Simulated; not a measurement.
# 6-layer 1T-MgBr2 (AA) in a perpendicular field, part 3 of 3

What dipole does a perpendicular field induce in the 6-layer 1T-MgBr2 (AA), and does the gap follow? A positive field points along +c.

Plane-wave DFT, PBE-D3(BJ), built-in PAW.

So far, gap along the path (eV): step 3 (single point, field 0, start network) 4.47; step 4 (field 0.1 V/Å) 3.78; step 5 (field -0.1 V/Å) 3.78; step 6 (field 0.2 V/Å) 2.84.

## 7. Atoms held, field 0.3 V/Å

Contents of input.yaml:

```yaml
crystal:
  lattice:
    - [3.8205276167, 0.0, 0.0]
    - [-1.9102638084, 3.308673972, 0.0]
    - [0.0, 0.0, 52.4508036284]
  atoms:
    - { symbol: Br, position: [0.6666666667, 0.3333333333, 0.1715893633] }
    - { symbol: Mg, position: [0.0, 0.0, 0.2005107269] }
    - { symbol: Br, position: [0.3333333333, 0.6666666667, 0.2293478731] }
    - { symbol: Br, position: [0.6666666667, 0.3333333333, 0.2915651261] }
    - { symbol: Mg, position: [0.0, 0.0, 0.3203786975] }
    - { symbol: Br, position: [0.3333333333, 0.6666666667, 0.3491937178] }
    - { symbol: Br, position: [0.6666666667, 0.3333333333, 0.411308217] }
    - { symbol: Mg, position: [0.0, 0.0, 0.4401195455] }
    - { symbol: Br, position: [0.3333333333, 0.6666666667, 0.4689280301] }
    - { symbol: Br, position: [0.6666666667, 0.3333333333, 0.5310719699] }
    - { symbol: Mg, position: [0.0, 0.0, 0.5598804545] }
    - { symbol: Br, position: [0.3333333333, 0.6666666667, 0.588691783] }
    - { symbol: Br, position: [0.6666666667, 0.3333333333, 0.6508062822] }
    - { symbol: Mg, position: [0.0, 0.0, 0.6796213025] }
    - { symbol: Br, position: [0.3333333333, 0.6666666667, 0.7084348739] }
    - { symbol: Br, position: [0.6666666667, 0.3333333333, 0.7706521269] }
    - { symbol: Mg, position: [0.0, 0.0, 0.7994892731] }
    - { symbol: Br, position: [0.3333333333, 0.6666666667, 0.8284106367] }
kpoints:
  mp_grid: { grid: [12, 12, 1] }
  band_path:
    path: [[0, 0, 0], [0.5, 0, 0], [0.33333333, 0.33333333, 0], [0, 0, 0]]
    npoints: 16
hamiltonian:
  xc: pbe
  dispersion: d3bj
scf:
  occupations: { method: fermi_dirac, width: 0.02585 }
  convergence: { dr2_threshold: 1.0e-10 }
efield:
  axis: 3
  dipole_correction: true
  ramp_position: 0.97
  ramp_width: 0.06
  amplitude: 0.3
output:
  write_potential: true
  write_density: true
  volumetric_format: npy
```

Run with:

```
dft run input.yaml --threads 4 --pin off --max-ram 16384MiB --backend cpu --events-out ev --progress --plain --runs-dir out
```

Numbers of over 12 decimals in the logs are rounded to 6 here.

Log:

```text
[...]
Crystal: 18 atoms, lattice volume = 663.024 Å³
Basis set: ecut = 420 eV, 12943 PW (Γ)
Bands: 90, of which v1, the nominal top of the filled ones, is band 72 counted from 1 (71 counted from 0)
Symmetry: 6 space group operations
k-points: 19 of 144 (time reversal used)
[...]
k-point 0: bands = [... 68 lower, 0.9300, 0.9345, 1.3135, 1.3135, 3.1625, 3.9511, 4.4148, 4.5479, ... 14 higher]
  k-point 1: bands = [... 68 lower, 0.8672, 0.9610, 1.1207, 1.2880, 3.4389, 4.2128, 4.5795, 4.7837, ... 14 higher]
  k-point 2: bands = [... 68 lower, 0.6231, 0.7148, 1.0056, 1.2105, 4.0183, 4.7139, 4.8822, 5.3346, ... 14 higher]
  k-point 18: bands = [... 68 lower, -0.0345, 0.0771, 0.5925, 0.7066, 4.6445, 5.2834, 5.8750, 6.2587, ... 14 higher]
[key lines of the parts left out:]
SCF converged after 11 iterations
Free energy (F): -44972.481542 eV
Fermi energy:    2.257210 eV
Dipole field:    D = 0.148757 V/Å  (p = 0.545061 e·Å, saw-weighted, corrected)
```

It took 2 min on 4 threads of Arm Neoverse V1, shared host; peak memory 2.4 GiB; 7.8 min of CPU time.

The dipole is 0.545 e·Å, and the gap 1.849 eV.

## 8. Response, atoms held

This step: plane-wave DFT, PBE-D3(BJ), built-in PAW; response to a field along the normal, atoms held.

The dipoles give the slope, and the difference of two potentials shows where the field is screened.

This step gave:

| Item | Value |
| --- | --- |
| equivalent conductor thickness p/(ε₀AE) | 26.00 Å |
| distance between the outer atoms | 34.45 Å |

The dipole of the cell by applied field:

```csv
applied field (V/Å),dipole of the cell (e·Å)
-0.100,-0.182
0.000,5.5e-7
0.100,0.182
0.200,0.363
0.300,0.545
```

Local field over the applied field, running mean. From the potentials at -0.1 and 0.1 V/Å; running mean over 2.8 Å. Local field over applied field against z:

| z (Å) | local field over applied field |
| --- | --- |
| 5 | 0.997 |
| 6 | 0.971 |
| 7 | 0.817 |
| 8 | 0.518 |
| 9 | 0.283 |
| 10 | 0.225 |
| 11 | 0.226 |
| 12 | 0.277 |
| 13 | 0.413 |
| 14 | 0.442 |
| 15 | 0.315 |
| 16 | 0.234 |
| 17 | 0.220 |
| 18 | 0.253 |
| 19 | 0.373 |
| 20 | 0.449 |
| 21 | 0.356 |
| 22 | 0.246 |
| 23 | 0.219 |
| 24 | 0.239 |
| 25 | 0.331 |
| 26 | 0.446 |
| 27 | 0.398 |
| 28 | 0.266 |
| 29 | 0.222 |
| 30 | 0.229 |
| 31 | 0.293 |
| 32 | 0.428 |
| 33 | 0.429 |
| 34 | 0.295 |
| 35 | 0.229 |
| 36 | 0.222 |
| 37 | 0.266 |
| 38 | 0.397 |
| 39 | 0.447 |
| 40 | 0.334 |
| 41 | 0.239 |
| 42 | 0.219 |
| 43 | 0.243 |
| 44 | 0.391 |
| 45 | 0.688 |
| 46 | 0.927 |
| 47 | 0.992 |

The induced electron density oscillates, so the rows of the table below give means over windows of 3.06 Å about each position, cut where the curve ends. Its maxima inside the range that stand out by 2 % of the span (Å: e/Å³ per V/Å): 8.0: 0.00365, 11.1: 0.00229, 14.3: 0.00308, 17.3: 0.00226, 20.7: 0.00324, 23.6: 0.00225, 27.0: 0.00324, 29.9: 0.00223, 33.2: 0.00323, 36.3: 0.00222, 39.5: 0.00322, 42.5: 0.00230. Its minima: 9.9: -0.00230, 13.0: -0.00322, 16.3: -0.00220, 19.2: -0.00323, 22.6: -0.00223, 25.5: -0.00324, 28.8: -0.00225, 31.6: -0.00306, 35.1: -0.00226, 38.0: -0.00325, 41.2: -0.00208, 44.4: -0.00365.

Electrons, planar mean, per unit field. Table of induced electron density by z; means over each step:

z (Å), induced electron density (e/Å³ per V/Å) and a bar from the least value:
```
     5.61    0.00018 ####################
     8.67    0.00101 ##############################
    11.73   -0.00050 ###########
    14.79    0.00061 #########################
    17.85   -0.00046 ############
    20.91    0.00058 #########################
    23.97   -0.00042 ############
    27.03    0.00052 ########################
    30.09   -0.00036 #############
    33.15    0.00042 #######################
    36.21   -0.00028 ##############
    39.27    0.00030 #####################
    42.33   -0.00016 ################
    45.39   -0.00144
```

The smaller of the gaps on the path and on the k-mesh, counted as 0 under 0.03 eV; in a wide-gap layer a fall can come from a state in the tilted vacuum. Gap against applied field:

```csv
applied field (V/Å),gap (eV)
-0.100,3.78
0.000,4.47
0.100,3.78
0.200,2.84
0.300,1.85
```

By hand: between -0.1 and 0.1 V/Å the dipole changes by 0.3633 e·Å, a slope of 1.816 e·Å²/V. A perfect conductor of thickness t has p = ε₀AEt, so t = 180.95 × 1.816 / 12.641 = 26.00 Å (e/ε₀ = 180.95 V·Å, A in Å²).

The induced dipole is that of a conductor 26.00 Å thick.

## 9. Summary of results

| Item | Value |
| --- | --- |
| gap without field | 4.47 eV |
| ionisation energy, upper face | 7.24 eV |
| electron affinity, upper face | 2.77 eV |
| equivalent conductor thickness, atoms held | 26.0 Å |

The induced dipole equals that of a perfect conductor 26.00 Å thick, while the outer atoms lie 34.45 Å apart; an out-of-plane ε follows only once a thickness t is chosen, by 1 − 1/ε = 26.00 Å / t. The gap goes from 4.47 eV to 1.85 eV at 0.3 V/Å. In a field the lowest empty level of a wide-gap layer can be a state in the vacuum, whose place depends on the cell. With the field reversed the gap is 3.78 eV at -0.1 V/Å. Semilocal functionals give gaps that are too small, and excitons are not included. Atoms moved by up to 1.8 Å in the relaxation, so the end structure is to be read from its coordinates and not from the name. Spin-orbit coupling is left out.

[Logs are printed without paths, hosts, clocks, repeated set-up lines and the standing remarks that a program may print on its own settings, such as how far it seeks lower states.]

[Hosts, paths, dates, database ids (printed as entryN), source tags and the programs' standing remarks are cut or masked in the printed files.]

[Maps of the electrostatic potential energy from the program leave out the sawtooth potential of an applied field or a dipole correction, so their vacuum need not be flat; planar profiles and work functions include it.]
